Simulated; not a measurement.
# Simulated STM of Pt(100)-(2x1)-Se, hollow site, part 3 of 3

Wanted: filled- and empty-state images of Pt(100)-(2x1)-Se, hollow site.

Plane-wave DFT, PBE-D3(BJ), built-in PAW (the session's first sound run).

So far, work function, upper face (eV): step 2 (relaxation) 4.31; step 3 (band densities for the images) 4.29.

## (4) Varying the input

Level of this step: plane-wave DFT, PBE-D3(BJ), built-in PAW; Tersoff-Hamann images.

A run with a changed input: it repeats the earlier run that gave the images with kpoints.mp_grid.grid from [12, 22, 1] to [3, 6, 1]; its output block differs too.

Contents of input.yaml:

```yaml
crystal:
  lattice:
    - [5.5437171645, 0.0, 0.0]
    - [0.0, 2.7718585823, 0.0]
    - [0.0, 0.0, 24.6045706712]
  atoms:
    - { symbol: Pt, position: [0.25, 0.5, 0.3454642681] }
    - { symbol: Pt, position: [0.75, 0.5, 0.3454642681] }
    - { symbol: Pt, position: [0.0, 0.0, 0.4251242641] }
    - { symbol: Pt, position: [0.5, 0.0, 0.4251242641] }
    - { symbol: Pt, position: [0.25, 0.5, 0.5038530507] }
    - { symbol: Pt, position: [0.75, 0.5, 0.5077304022] }
    - { symbol: Pt, position: [-0.0083809707, 0.0, 0.5885541461] }
    - { symbol: Pt, position: [0.5083809707, 0.0, 0.5885541461] }
    - { symbol: Se, position: [0.25, 0.5, 0.6520545882] }
kpoints:
  mp_grid: { grid: [3, 6, 1] }
hamiltonian:
  xc: pbe
  dispersion: d3bj
scf:
  occupations: { method: fermi_dirac, width: 0.05 }
  convergence: { dr2_threshold: 1.0e-09 }
  n_extra_bands: 20
efield:
  axis: 3
  dipole_correction: true
  ramp_position: 0.97
  ramp_width: 0.06
output:
  band_densities: [{ e_range: [-0.4, 0] }, { e_range: [0, 0.4] }]
  write_potential: true
  write_density: true
  volumetric_format: npy
```

The run is started by

```
$ dft run input.yaml --threads 4 --pin off --max-ram 6144MiB --backend cpu --events-out ev --progress --plain --runs-dir out
```

Numbers of over 12 decimals in the logs are rounded to 6 here.

Log:

```text
[...]
Crystal: 9 atoms, lattice volume = 378.084 Å³
Basis set: ecut = 420 eV, 7449 PW (Γ)
Bands: 100, of which v1, the nominal top of the filled ones, is band 80 counted from 1 (79 counted from 0)
Symmetry: 4 space group operations
[...]
k-points: 8 of 18
[...]
SCF iter   1: F=—  HF=-105656.370611 eV  |F-HF|=—  |Δ(HF+E_count)|=         —  Δρ=1.30e-2  dr2=9.83e0  ethr=1.77e-3  p=0.078 e·Å  D=3.71e-2 V/Å  ΔV_dip=-0.91 eV  dr2_dipole=3.62e0  V_vac-E_F(+/−)=4.22/5.13 eV  ⟨swp⟩=8.0  Hψ=3431  notcnv=0  defer=54
[...]
SCF iter  16: F=-105656.208861 eV  HF=-105656.208861 eV  |F-HF|=7.28e-10  |Δ(HF+E_count)|=  1.75e-10  Δρ=1.38e-7  dr2=1.48e-10  ethr=1.00e-12  p=0.121 e·Å  D=5.79e-2 V/Å  ΔV_dip=-1.42 eV  dr2_dipole=1.47e-11  V_vac-E_F(+/−)=4.17/5.59 eV  ⟨swp⟩=14.9  Hψ=2868  notcnv=0
SCF 1 converged in 16 iterations: F = -105656.208861 eV  dr2 = 1.48e-10
[...]
SCF converged after 16 iterations
Free energy (F): -105656.208861 eV
[...]
Internal energy: -105656.079131 eV  (E = F + TS)
E sigma→0 (E₀):  -105656.143996 eV
Entropy (-TS):   -0.129730 eV (-14.414 meV/atom)
Fermi energy:    5.014083 eV
Dipole field:    D = 0.057879 V/Å  (p = 0.120933 e·Å, saw-weighted, corrected)
Work function:   Φ+ = 4.1705 eV   Φ− = 5.5946 eV
[...]
--- Band table (eV; the first three rows and the last of 8) ---
  k-point 0: bands = [... 76 lower, 4.5317, 4.5375, 4.7734, 4.9242, 5.1196, 5.1594, 5.1720, 5.4878, ... 16 higher]
  k-point 1: bands = [... 76 lower, 4.4013, 4.6385, 4.8084, 4.8613, 5.2307, 5.2566, 5.3410, 5.6922, ... 16 higher]
  k-point 2: bands = [... 76 lower, 4.7962, 4.8100, 4.9580, 5.0593, 5.1185, 5.3651, 5.5530, 6.8222, ... 16 higher]
  k-point 7: bands = [... 76 lower, 4.9646, 5.0166, 5.2309, 5.4269, 5.8221, 7.1261, 7.5419, 7.7697, ... 16 higher]
--- Band densities, each state counted as filled ---
  window                                       electrons  max residual (eV)  cut levels
  e_range: [-0.4, 0]                            4.111111             3.5e-6           0
  e_range: [0, 0.4]                             4.111111             1.9e-5           0
```

Wall time 12 s (4 threads of Arm Neoverse V2, shared host); peak memory 1.1 GiB; 42 s of CPU time.

```
                      quantity  this run  earlier run  difference
work function, upper face (eV)     4.171        4.286       -0.12
work function, lower face (eV)     5.595        5.681      -0.087
 dipole along the normal (e·Å)    0.1209       0.1185      0.0025
decay constant at -0.4 V (Å⁻¹)     1.258        1.213       0.046
decay constant at +0.4 V (Å⁻¹)     1.280        1.180        0.10
```

What moves beyond 0.01 in its unit (for the dipole 0.5 % and 5e-5 e·Å): work function, upper face (-0.116 eV), decay constant at +0.4 V (+0.1 Å⁻¹), work function, lower face (-0.0867 eV), decay constant at -0.4 V (+0.0456 Å⁻¹) and dipole along the normal (+0.00248 e·Å).

The change shows in the results, which are not taken further.

## (5) A changed input

Another changed input: it repeats the earlier run that gave the images with scf.eigensolver.kind to davidson and basis.precision to f64; its output block differs too.

Edit input.yaml of step 4 so:

```diff
@@ -16,3 +16,3 @@
 kpoints:
-  mp_grid: { grid: [3, 6, 1] }
+  mp_grid: { grid: [12, 22, 1] }
 hamiltonian:
@@ -24,2 +24,3 @@
   n_extra_bands: 20
+  eigensolver: { kind: davidson }
 efield:
@@ -34 +35,3 @@
   volumetric_format: npy
+basis:
+  precision: f64
```

Log:

```text
[...]
Crystal: 9 atoms, lattice volume = 378.084 Å³
Basis set: ecut = 420 eV, 7449 PW (Γ)
Bands: 100, of which v1, the nominal top of the filled ones, is band 80 counted from 1 (79 counted from 0)
Symmetry: 4 space group operations
[...]
k-points: 84 of 264
[...]
SCF iter   1: F=—  HF=-105656.150479 eV  |F-HF|=—  |Δ(HF+E_count)|=         —  Δρ=1.13e-2  dr2=6.85e0  ethr=1.77e-3  p=0.078 e·Å  D=3.71e-2 V/Å  ΔV_dip=-0.91 eV  dr2_dipole=2.33e0  V_vac-E_F(+/−)=4.21/5.12 eV  ⟨swp⟩=13.8  Hψ=39037  notcnv=0
[...]
SCF iter  15: F=-105656.032687 eV  HF=-105656.032687 eV  |F-HF|=8.73e-11  |Δ(HF+E_count)|=  6.11e-10  Δρ=1.66e-7  dr2=2.55e-10  ethr=4.09e-12 (applied; sched 1.00e-12)  p=0.118 e·Å  D=5.67e-2 V/Å  ΔV_dip=-1.39 eV  dr2_dipole=3.63e-12  V_vac-E_F(+/−)=4.29/5.68 eV  ⟨swp⟩=2.2  Hψ=15333  notcnv=0
the search or the solves at the SCF's close seem to have found levels that the self-consistency loop had missed (the run counts 3). By its estimate they hold under 1e-12 electrons; where the run keeps them, the occupations were computed again with them
SCF 1 converged in 15 iterations: F = -105656.032687 eV  dr2 = 2.55e-10
[...]
SCF converged after 15 iterations
Free energy (F): -105656.032687 eV
[...]
Internal energy: -105655.917064 eV  (E = F + TS)
E sigma→0 (E₀):  -105655.974875 eV
Entropy (-TS):   -0.115623 eV (-12.847 meV/atom)
Fermi energy:    4.946648 eV
Dipole field:    D = 0.056696 V/Å  (p = 0.118462 e·Å, saw-weighted, corrected)
Work function:   Φ+ = 4.2864 eV   Φ− = 5.6814 eV
[...]
--- Band table (eV; the first three rows and the last of 84) ---
  k-point 0: bands = [... 76 lower, 4.4670, 4.4809, 4.6987, 4.8409, 5.0412, 5.0448, 5.0989, 5.4414, ... 16 higher]
  k-point 1: bands = [... 76 lower, 4.5256, 4.5288, 4.7254, 4.8514, 4.8663, 4.9994, 5.1767, 5.6157, ... 16 higher]
  k-point 2: bands = [... 76 lower, 4.4143, 4.4270, 4.5808, 4.8992, 4.9220, 5.0377, 5.2762, 5.9337, ... 16 higher]
  k-point 83: bands = [... 76 lower, 4.9049, 5.0233, 5.0646, 5.3854, 5.8841, 7.4250, 7.5018, 7.8775, ... 16 higher]
--- Band densities, each state counted as filled ---
  window                                       electrons  max residual (eV)  cut levels
  e_range: [-0.4, 0]                            5.530303             3.7e-6           0
  e_range: [0, 0.4]                             4.363636             3.2e-6           0
```

The job ended after 3.4 min (4 threads; peak memory 2.8 GiB).

```csv
quantity,this run,earlier run,difference
"work function, upper face (eV)",4.286,4.286,-2.4e-5
"work function, lower face (eV)",5.681,5.681,3.5e-5
dipole along the normal (e·Å),0.1185,0.1185,5.1e-6
decay constant at -0.4 V (Å⁻¹),1.213,1.213,-9.1e-7
decay constant at +0.4 V (Å⁻¹),1.180,1.180,-1.6e-6
```

Nothing in the table moves by 0.01 in its unit (for the dipole 0.5 % and 5e-5 e·Å).

## (6) Results

```
work function                                                        : 4.29 eV
filled states, sample bias -0.05 V, setpoint the mean density at 4 Å : corrugation 0.62 Å, highest 1.4 Å off the nearest upper atom (Se)
filled states, sample bias -0.4 V, setpoint the mean density at 4 Å  : corrugation 0.80 Å, highest 1.4 Å off the nearest upper atom (Se)
filled states, sample bias -1.2 V, setpoint the mean density at 4 Å  : corrugation 0.82 Å, highest 1.4 Å off the nearest upper atom (Se)
empty states, sample bias +0.05 V, setpoint the mean density at 4 Å  : corrugation 0.61 Å, highest 1.4 Å off the nearest upper atom (Se)
empty states, sample bias +0.4 V, setpoint the mean density at 4 Å   : corrugation 0.64 Å, highest over Se
empty states, sample bias +1.2 V, setpoint the mean density at 4 Å   : corrugation 0.76 Å, highest over Se
```

**Reading.** The bright spots lie over a site between the upper atoms in the filled states and over a site between the upper atoms or, by bias and height, over Se in the empty states, with corrugations from 0.61 to 0.82 Å. Between 3 and 5 Å the density falls as exp(−2κz) with κ from 1.12 to 1.24 Å⁻¹, so the current drops by a factor of 9.4 to 12 per ångström. Windows of 0.1 eV or less hold few states of the mesh, so their images are sensitive to sampling. The Tersoff-Hamann model takes an s-wave tip and leaves out forces between tip and sample. Images nearer than 3 Å are at the edge of what it can describe. The in-plane cell was held at the value typed in, not relaxed. Spin-orbit coupling is left out, which matters for the bands of elements this heavy.

[Logs are printed without paths, hosts, clocks, repeated set-up lines and the standing remarks that a program may print on its own settings, such as how far it seeks lower states.]

[Hosts, paths, dates, database ids (printed as entryN), source tags and the programs' standing remarks are cut or masked in the printed files.]
